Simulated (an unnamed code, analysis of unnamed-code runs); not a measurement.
# A hop of H in Y4S3N2 (C2/m), charge +1, part 3 of 4

How high is the barrier when H changes place in Y4S3N2 (C2/m)? The case: H transfer from N to N, charge +1, in a cell of 108 host atoms with 1 H put in.

unnamed code; plane-wave PAW DFT, PBEsol; nudged elastic band between two relaxed defect structures at fixed charge in a uniform background.

So far. Step 2 (Relaxation of the start point, charge +1): Among the atoms that came to bonding distance: N90–H109 1.05 Å (from 2.02). Step 3 (Relaxation of the end point, charge +1): Among the atoms that came to bonding distance: N62–H109 1.05 Å (from 2.02).

**4. Nudged elastic band, charge +1**

3 movable images are laid between the ends on a pair-potential path, which keeps atoms from colliding in the first guess. Each image feels the true force across the path and a spring force along it. The highest image is set to climb to the top of the path.

This step: plane-wave PAW DFT, PBEsol; nudged elastic band between two relaxed defect structures at fixed charge in a uniform background.

The input, qp1_c108k1s.neb/input.yaml:

```yaml
crystal:
  lattice:
    - [0.0, -11.37446657, 0.0]
    - [-12.77813411, -3.79148886, 0.02476517]
    - [-0.65688509, -3.79148886, -15.28259504]
  atoms:
    - { symbol: "Y", position: [0.25268987, 0.06421652, 0.1747314] }
    - { symbol: "Y", position: [0.07985509, 0.43511312, 0.32398159] }
    - { symbol: "Y", position: [0.14617851, 0.13452744, 0.42723207] }
    - { symbol: "Y", position: [0.18720979, 0.36292692, 0.07211472] }
    - { symbol: S, position: [-0.00074596, -0.00071019, -0.00062266] }
    - { symbol: S, position: [0.05708561, 0.21728564, 0.10760758] }
    - { symbol: S, position: [0.27366137, 0.28234893, 0.39309663] }
    - { symbol: "N", position: [0.21411342, 0.03578164, 0.31903674] }
    - { symbol: "N", position: [0.11799215, 0.4632187, 0.18025495] }
    - { symbol: "Y", position: [0.25285604, 0.06427857, 0.67574669] }
    - { symbol: "Y", position: [0.08053392, 0.43330818, 0.82629286] }
    - { symbol: "Y", position: [0.14414893, 0.13546484, 0.92792696] }
    - { symbol: "Y", position: [0.18764638, 0.36383704, 0.57194251] }
    - { symbol: S, position: [-0.00126078, 2.763e-05, 0.49953846] }
    - { symbol: S, position: [0.05631346, 0.2181727, 0.60862017] }
    - { symbol: S, position: [0.27466567, 0.2812422, 0.89197822] }
    - { symbol: "N", position: [0.2139995, 0.03569842, 0.81950696] }
    - { symbol: "N", position: [0.11864438, 0.46369759, 0.68135948] }
    - { symbol: "Y", position: [0.25247277, 0.56459814, 0.17526275] }
    - { symbol: "Y", position: [0.0796835, 0.93438765, 0.32353801] }
    - { symbol: "Y", position: [0.14467188, 0.63618032, 0.4275864] }
    - { symbol: "Y", position: [0.18727522, 0.86328608, 0.07131737] }
    - { symbol: S, position: [-0.00093584, 0.49930954, -2.528e-05] }
    - { symbol: S, position: [0.0572772, 0.71718755, 0.10748708] }
    - { symbol: S, position: [0.2745654, 0.78179406, 0.39190047] }
    - { symbol: "N", position: [0.2137447, 0.53604558, 0.3196663] }
    - { symbol: "N", position: [0.1180674, 0.96299663, 0.17970403] }
    - { symbol: "Y", position: [0.25159744, 0.56523507, 0.67672882] }
    - { symbol: "Y", position: [0.07948834, 0.93449701, 0.82416526] }
    - { symbol: "Y", position: [0.14410097, 0.63604994, 0.92884331] }
    - { symbol: "Y", position: [0.18679996, 0.86534555, 0.57092636] }
    - { symbol: S, position: [-0.00224931, 0.50008541, 0.50139456] }
    - { symbol: S, position: [0.05793404, 0.71881351, 0.60833395] }
    - { symbol: S, position: [0.27506728, 0.78108871, 0.89104226] }
    - { symbol: "N", position: [0.21367255, 0.53532651, 0.82054077] }
    - { symbol: "N", position: [0.11782375, 0.96383734, 0.67991025] }
    - { symbol: "Y", position: [0.58582779, 0.06443898, 0.17488625] }
    - { symbol: "Y", position: [0.41273491, 0.4347128, 0.32418271] }
    - { symbol: "Y", position: [0.47797484, 0.13605657, 0.42748228] }
    - { symbol: "Y", position: [0.52057165, 0.36291742, 0.0717771] }
    - { symbol: S, position: [0.33263269, -0.00047356, -0.00051474] }
    - { symbol: S, position: [0.39069854, 0.2172632, 0.10745872] }
    - { symbol: S, position: [0.60752804, 0.28244027, 0.39318751] }
    - { symbol: "N", position: [0.54720761, 0.03616924, 0.31924964] }
    - { symbol: "N", position: [0.45142378, 0.46310043, 0.18007475] }
    - { symbol: "Y", position: [0.58525853, 0.06410231, 0.67574012] }
    - { symbol: "Y", position: [0.41107435, 0.43333044, 0.82630518] }
    - { symbol: "Y", position: [0.47841625, 0.13550653, 0.92792423] }
    - { symbol: "Y", position: [0.51955402, 0.36386039, 0.57196826] }
    - { symbol: S, position: [0.33290101, -2.706e-05, 0.49973122] }
    - { symbol: S, position: [0.39018151, 0.21796449, 0.60828388] }
    - { symbol: S, position: [0.60881771, 0.28241099, 0.89064086] }
    - { symbol: "N", position: [0.54722364, 0.0356878, 0.81951575] }
    - { symbol: "N", position: [0.44924639, 0.46369576, 0.68138908] }
    - { symbol: "Y", position: [0.5856023, 0.56439078, 0.17508051] }
    - { symbol: "Y", position: [0.41327532, 0.93450217, 0.3236279] }
    - { symbol: "Y", position: [0.47769933, 0.63615818, 0.42747585] }
    - { symbol: "Y", position: [0.52066377, 0.86335512, 0.07134259] }
    - { symbol: S, position: [0.33263676, 0.49938182, -1.821e-05] }
    - { symbol: S, position: [0.39087044, 0.717094, 0.10706211] }
    - { symbol: S, position: [0.60760748, 0.78187623, 0.39196315] }
    - { symbol: "N", position: [0.5472008, 0.53616259, 0.31944667] }
    - { symbol: "N", position: [0.45145902, 0.96303049, 0.17977682] }
    - { symbol: "Y", position: [0.57056168, 0.56966224, 0.67814458] }
    - { symbol: "Y", position: [0.41274802, 0.93442681, 0.82453713] }
    - { symbol: "Y", position: [0.4769391, 0.63638034, 0.92894591] }
    - { symbol: "Y", position: [0.52091771, 0.86375983, 0.57136236] }
    - { symbol: S, position: [0.33215973, 0.50018335, 0.50047144] }
    - { symbol: S, position: [0.38836667, 0.71875517, 0.60830232] }
    - { symbol: S, position: [0.60825197, 0.78098501, 0.89146074] }
    - { symbol: "N", position: [0.54698449, 0.53595894, 0.81945302] }
    - { symbol: "N", position: [0.45148493, 0.96286085, 0.68005816] }
    - { symbol: "Y", position: [0.91918024, 0.06418761, 0.17467154] }
    - { symbol: "Y", position: [0.74547937, 0.43506787, 0.32380948] }
    - { symbol: "Y", position: [0.81079267, 0.13447526, 0.42715622] }
    - { symbol: "Y", position: [0.85396718, 0.36285207, 0.07166792] }
    - { symbol: S, position: [0.66610334, -0.00056223, -0.00051794] }
    - { symbol: S, position: [0.72402941, 0.21719351, 0.10723732] }
    - { symbol: S, position: [0.94121277, 0.28137301, 0.39216664] }
    - { symbol: "N", position: [0.88057847, 0.03576171, 0.31894905] }
    - { symbol: "N", position: [0.78423775, 0.46303805, 0.17994057] }
    - { symbol: "Y", position: [0.91881983, 0.06383347, 0.67579455] }
    - { symbol: "Y", position: [0.74514105, 0.43761106, 0.82390892] }
    - { symbol: "Y", position: [0.81123173, 0.13574802, 0.92763558] }
    - { symbol: "Y", position: [0.85966394, 0.35410449, 0.56343603] }
    - { symbol: S, position: [0.6657046, -0.00027844, 0.49971911] }
    - { symbol: S, position: [0.72357776, 0.21809173, 0.60858188] }
    - { symbol: S, position: [0.94066949, 0.28235475, 0.89062529] }
    - { symbol: "N", position: [0.88053154, 0.03552757, 0.81944006] }
    - { symbol: "N", position: [0.78488157, 0.46705101, 0.67504061] }
    - { symbol: "Y", position: [0.91903218, 0.56434792, 0.17523689] }
    - { symbol: "Y", position: [0.74599203, 0.93445578, 0.32359117] }
    - { symbol: "Y", position: [0.81128801, 0.63657066, 0.42688062] }
    - { symbol: "Y", position: [0.85393422, 0.86322205, 0.07137359] }
    - { symbol: S, position: [0.6665652, 0.4987815, -0.00172304] }
    - { symbol: S, position: [0.72407377, 0.71696575, 0.10707946] }
    - { symbol: S, position: [0.94136752, 0.78183031, 0.391912] }
    - { symbol: "N", position: [0.88051975, 0.53552707, 0.31950191] }
    - { symbol: "N", position: [0.7845962, 0.96295188, 0.17973884] }
    - { symbol: "Y", position: [0.92875037, 0.56965047, 0.67816532] }
    - { symbol: "Y", position: [0.74597318, 0.93436389, 0.82433314] }
    - { symbol: "Y", position: [0.81099024, 0.63636389, 0.92895418] }
    - { symbol: "Y", position: [0.85334766, 0.86388785, 0.57127088] }
    - { symbol: S, position: [0.66591229, 0.50009335, 0.5013645] }
    - { symbol: S, position: [0.7243006, 0.71583558, 0.6078599] }
    - { symbol: S, position: [0.94165086, 0.78106495, 0.89101997] }
    - { symbol: "N", position: [0.8806561, 0.53592718, 0.81944986] }
    - { symbol: "N", position: [0.78435834, 0.96302944, 0.67992732] }
    - { symbol: H, position: [0.78484935, 0.52077106, 0.62129162] }
total_charge: 1
basis:
  ecutwfc: 420
  xc_grid: 2
hamiltonian:
  xc: pbesol
kpoints:
  mp_grid: { grid: [1, 1, 1], shift: [0.25, 0.25, 0.25] }
scf:
  occupations: { method: fixed }
  max_iter: 120
output:
  forces: true
neb:
  images: 3
  f_tol: 0.04
  climbing: true
  initial_path: idpp
  max_iterations: 45
  order_check: false
  final_atoms:
    - { symbol: "Y", position: [0.25242631, 0.0643685, 0.1751636] }
    - { symbol: "Y", position: [0.08032433, 0.43363703, 0.32259667] }
    - { symbol: "Y", position: [0.14511994, 0.13351796, 0.4283874] }
    - { symbol: "Y", position: [0.18783801, 0.36280498, 0.07047959] }
    - { symbol: S, position: [-0.00071179, -0.00068265, -0.00013432] }
    - { symbol: S, position: [0.0568364, 0.21776933, 0.10829299] }
    - { symbol: S, position: [0.27401971, 0.28005147, 0.39096895] }
    - { symbol: "N", position: [0.21409977, 0.03500657, 0.3194224] }
    - { symbol: "N", position: [0.1182692, 0.46352066, 0.17879218] }
    - { symbol: "Y", position: [0.25226215, 0.06446331, 0.67577546] }
    - { symbol: "Y", position: [0.07944658, 0.43426136, 0.82408498] }
    - { symbol: "Y", position: [0.14465587, 0.13555045, 0.92800901] }
    - { symbol: "Y", position: [0.18726387, 0.36267122, 0.57175567] }
    - { symbol: S, position: [-0.00094853, -0.00113191, 0.49958132] }
    - { symbol: S, position: [0.05738905, 0.21702997, 0.60740337] }
    - { symbol: S, position: [0.2746508, 0.28166779, 0.89186947] }
    - { symbol: "N", position: [0.21386217, 0.03583785, 0.81962902] }
    - { symbol: "N", position: [0.11818269, 0.46280683, 0.67967478] }
    - { symbol: "Y", position: [0.25138513, 0.56554406, 0.17305302] }
    - { symbol: "Y", position: [0.07906626, 0.93457315, 0.3235636] }
    - { symbol: "Y", position: [0.14427142, 0.63501831, 0.42740184] }
    - { symbol: "Y", position: [0.18777394, 0.86337784, 0.07139688] }
    - { symbol: S, position: [-0.00070823, 0.49947081, -0.00063672] }
    - { symbol: S, position: [0.05726498, 0.71760413, 0.10735958] }
    - { symbol: S, position: [0.27568785, 0.78061567, 0.3906589] }
    - { symbol: "N", position: [0.2132714, 0.53515452, 0.31797355] }
    - { symbol: "N", position: [0.11793068, 0.96314056, 0.17982373] }
    - { symbol: "Y", position: [0.25207607, 0.56374322, 0.67534927] }
    - { symbol: "Y", position: [0.079234, 0.93461784, 0.82462201] }
    - { symbol: "Y", position: [0.14471368, 0.63592336, 0.92721877] }
    - { symbol: "Y", position: [0.18576375, 0.86433255, 0.57211011] }
    - { symbol: S, position: [-0.00022054, 0.49866139, 0.49886791] }
    - { symbol: S, position: [0.05827666, 0.71650909, 0.60624036] }
    - { symbol: S, position: [0.27484077, 0.78157225, 0.89172063] }
    - { symbol: "N", position: [0.21393168, 0.53563162, 0.81909019] }
    - { symbol: "N", position: [0.11782847, 0.96305638, 0.68029862] }
    - { symbol: "Y", position: [0.58595124, 0.06448969, 0.17499257] }
    - { symbol: "Y", position: [0.40318562, 0.42916114, 0.32113197] }
    - { symbol: "Y", position: [0.47857516, 0.13493477, 0.42806624] }
    - { symbol: "Y", position: [0.52095853, 0.36249793, 0.07035678] }
    - { symbol: S, position: [0.3326633, -0.0004433, -3.248e-05] }
    - { symbol: S, position: [0.39027823, 0.2177991, 0.10831818] }
    - { symbol: S, position: [0.60762469, 0.28296138, 0.39149234] }
    - { symbol: "N", position: [0.54758258, 0.03579378, 0.31940885] }
    - { symbol: "N", position: [0.45128218, 0.46294176, 0.17986538] }
    - { symbol: "Y", position: [0.58595493, 0.0643669, 0.67574374] }
    - { symbol: "Y", position: [0.41289019, 0.43450749, 0.82410886] }
    - { symbol: "Y", position: [0.47799637, 0.13561952, 0.9279612] }
    - { symbol: "Y", position: [0.52065814, 0.36225997, 0.57248652] }
    - { symbol: S, position: [0.33320324, -0.00119417, 0.4997613] }
    - { symbol: S, position: [0.39058395, 0.21698985, 0.60740627] }
    - { symbol: S, position: [0.60785049, 0.28188882, 0.89227138] }
    - { symbol: "N", position: [0.54733169, 0.03588584, 0.81960219] }
    - { symbol: "N", position: [0.45142218, 0.46332488, 0.67983537] }
    - { symbol: "Y", position: [0.58680182, 0.56124655, 0.17538202] }
    - { symbol: "Y", position: [0.41311543, 0.93500016, 0.32353244] }
    - { symbol: "Y", position: [0.47226707, 0.64469304, 0.43591563] }
    - { symbol: "Y", position: [0.52069623, 0.86308701, 0.07169526] }
    - { symbol: S, position: [0.33285537, 0.49954647, -0.00063566] }
    - { symbol: S, position: [0.39123131, 0.71651768, 0.10871954] }
    - { symbol: S, position: [0.60837894, 0.78070394, 0.39069925] }
    - { symbol: "N", position: [0.54707978, 0.53174266, 0.32423884] }
    - { symbol: "N", position: [0.45138109, 0.9633511, 0.17987849] }
    - { symbol: "Y", position: [0.58646748, 0.56379381, 0.67550804] }
    - { symbol: "Y", position: [0.41275226, 0.9346448, 0.82466655] }
    - { symbol: "Y", position: [0.47796609, 0.63598982, 0.92766617] }
    - { symbol: "Y", position: [0.52111688, 0.86436291, 0.57217706] }
    - { symbol: S, position: [0.33416823, 0.4987637, 0.49795541] }
    - { symbol: S, position: [0.39071796, 0.7174665, 0.6071555] }
    - { symbol: S, position: [0.60789052, 0.78167077, 0.89212588] }
    - { symbol: "N", position: [0.54769677, 0.53581413, 0.81939765] }
    - { symbol: "N", position: [0.45134603, 0.96307696, 0.68038143] }
    - { symbol: "Y", position: [0.91918511, 0.06440078, 0.17480724] }
    - { symbol: "Y", position: [0.76141337, 0.42914999, 0.32114005] }
    - { symbol: "Y", position: [0.81103626, 0.13504424, 0.42798555] }
    - { symbol: "Y", position: [0.85497664, 0.36247897, 0.0703669] }
    - { symbol: S, position: [0.66581589, -0.0005827, -0.00012683] }
    - { symbol: S, position: [0.72365683, 0.21787485, 0.10788511] }
    - { symbol: S, position: [0.94353549, 0.28010917, 0.39101499] }
    - { symbol: "N", position: [0.88043356, 0.03598984, 0.31927742] }
    - { symbol: "N", position: [0.78491147, 0.46291064, 0.17986819] }
    - { symbol: "Y", position: [0.91865641, 0.0643371, 0.67570639] }
    - { symbol: "Y", position: [0.74631376, 0.43446649, 0.82427597] }
    - { symbol: "Y", position: [0.81126528, 0.13548268, 0.92799044] }
    - { symbol: "Y", position: [0.85419991, 0.36269757, 0.57187935] }
    - { symbol: S, position: [0.66623455, -0.00089696, 0.4996006] }
    - { symbol: S, position: [0.7243259, 0.21695198, 0.60736793] }
    - { symbol: S, position: [0.9410423, 0.28177205, 0.8923035] }
    - { symbol: "N", position: [0.88047166, 0.03580521, 0.81956252] }
    - { symbol: "N", position: [0.7847328, 0.46268055, 0.67990272] }
    - { symbol: "Y", position: [0.9208669, 0.5655145, 0.17303465] }
    - { symbol: "Y", position: [0.74668944, 0.93473342, 0.32359147] }
    - { symbol: "Y", position: [0.81239079, 0.63497854, 0.42738319] }
    - { symbol: "Y", position: [0.85351171, 0.86333674, 0.07141297] }
    - { symbol: S, position: [0.66534294, 0.50010143, 0.00107717] }
    - { symbol: S, position: [0.72310757, 0.71645319, 0.1087133] }
    - { symbol: S, position: [0.94177829, 0.78086, 0.39103542] }
    - { symbol: "N", position: [0.88266638, 0.53515859, 0.31794456] }
    - { symbol: "N", position: [0.78470304, 0.96314772, 0.17982142] }
    - { symbol: "Y", position: [0.919196, 0.5641475, 0.67514815] }
    - { symbol: "Y", position: [0.74609498, 0.93439829, 0.82445866] }
    - { symbol: "Y", position: [0.81135454, 0.63592288, 0.92755886] }
    - { symbol: "Y", position: [0.85396151, 0.86278265, 0.57185685] }
    - { symbol: S, position: [0.66603895, 0.49876097, 0.4979996] }
    - { symbol: S, position: [0.72438273, 0.71641985, 0.60616343] }
    - { symbol: S, position: [0.94121795, 0.78159392, 0.89190023] }
    - { symbol: "N", position: [0.88049634, 0.5357636, 0.81925927] }
    - { symbol: "N", position: [0.78473296, 0.9626679, 0.68008583] }
    - { symbol: H, position: [0.54711142, 0.47806043, 0.37804448] }
```

Started as:

```console
> dft run input.yaml --threads 32 --pin off --max-ram 84787MiB --backend cuda --events-out ev --progress --plain --runs-dir out --max-vram 78GiB
```

Numbers of over 12 decimals in the logs are rounded to 6 here.

The program printed:

```text
Warning: neb: disabling space-group detection — the band's intermediate images generally break the endpoint symmetry, so the full k-mesh is solved, and no spatial operation symmetrises the density, ex [...]
[...]
Crystal: 109 atoms, lattice volume = 2221.426 Å³
Basis set: ecut = 420 eV, 43387 PW (Γ), exchange–correlation on 160×180×216 points (8 copies of the dense FFT grid, shifted against one another)
[...]
k-points: 1
[...]
SCF iter   1: F=—  HF=-223347.985488 eV  |F-HF|=—  |Δ(HF+E_count)|=         —  Δρ=6.88e-3  dr2=1.46e0  ethr=1.77e-3  ⟨swp⟩=4.0  Hψ=1716  notcnv=0  defer=107
[...]
SCF iter   2: F=—  HF=-223347.661463 eV  |F-HF|=—  |Δ(HF+E_count)|=   3.24e-1  Δρ=2.57e-3  dr2=2.27e-1  ethr=1.69e-4  ⟨swp⟩=2.0  Hψ=818  notcnv=0  defer=107
[...]
SCF iter  10: F=-223347.623946 eV  HF=-223347.623946 eV  |F-HF|=9.46e-9  |Δ(HF+E_count)|=   1.59e-7  Δρ=1.18e-6  dr2=4.66e-8  ethr=1.16e-11  ⟨swp⟩=4.0  Hψ=1535  notcnv=0
SCF 1 converged in 10 iterations: F = -223347.623946 eV  dr2 = 4.66e-8
[...]
SCF 98 converged in 3 iterations: F = -223345.485251 eV  dr2 = 1.72e-9
[...]
SCF 103 converged in 8 iterations: F = -223346.121675 eV  dr2 = 7.07e-9
[...]
SCF converged after 3 iterations
[...]
```

Run time: 68 s. Hardware: 1 × NVIDIA GB200 with 32 threads of Arm Neoverse V2, shared host; peak memory 3.3 GiB; 5.1 min of CPU time.

The path, image by image:

```csv
image,path (Å),energy (eV),"H109: x, y, z (Å)"
0,0.000,0.0000,"-7.063, -13.257, -9.482"
1,2.642,1.7140,"-9.154, -12.047, -8.570"
2,5.283,1.5010,"-8.823, -9.538, -8.830"
3,7.925,2.1390,"-6.708, -9.890, -7.616"
4,9.939,0.0000,"-6.357, -9.469, -5.766"
```

Read from the output:

- free energy: -223345.4853 eV
- barrier forward: 2.139 eV
- barrier backward: 2.139 eV
- end less start: -2.05e-5 eV
- hop length: 5.354 Å

Track of the atom that was set to move:

```csv
image,x (Å),y (Å),z (Å),nearest neighbour,distance (Å)
0,-7.063,-13.26,-9.482,N,1.049
1,-9.154,-12.05,-8.57,S,1.416
2,-8.823,-9.538,-8.83,S,1.374
3,-6.708,-9.89,-7.616,S,1.421
4,-6.357,-9.469,-5.766,N,1.05
```

The band met its tolerance of 0.04 eV/Å after 35 iterations, with image 3 on top (the start counts as 0). H109, which moves farthest between the ends, has 1 N at 1.05 Å nearest at the start and 1 S at 1.42 Å at the top. The path has 2 maxima, and only the highest was climbed; it lies 0.64 eV above the dip at image 2. In at least one step between neighbouring images a covalent bond changes partner or an atom goes far. The images sample such a step coarsely, so the top may lie higher.

(Continued in part 4 of 4.)

[Logs are printed without paths, hosts, clocks, repeated set-up lines and the standing remarks that a program may print on its own settings, such as how far it seeks lower states.]

[Hosts, paths, dates, database ids (printed as entryN), source tags and the programs' standing remarks are cut or masked in the printed files.]
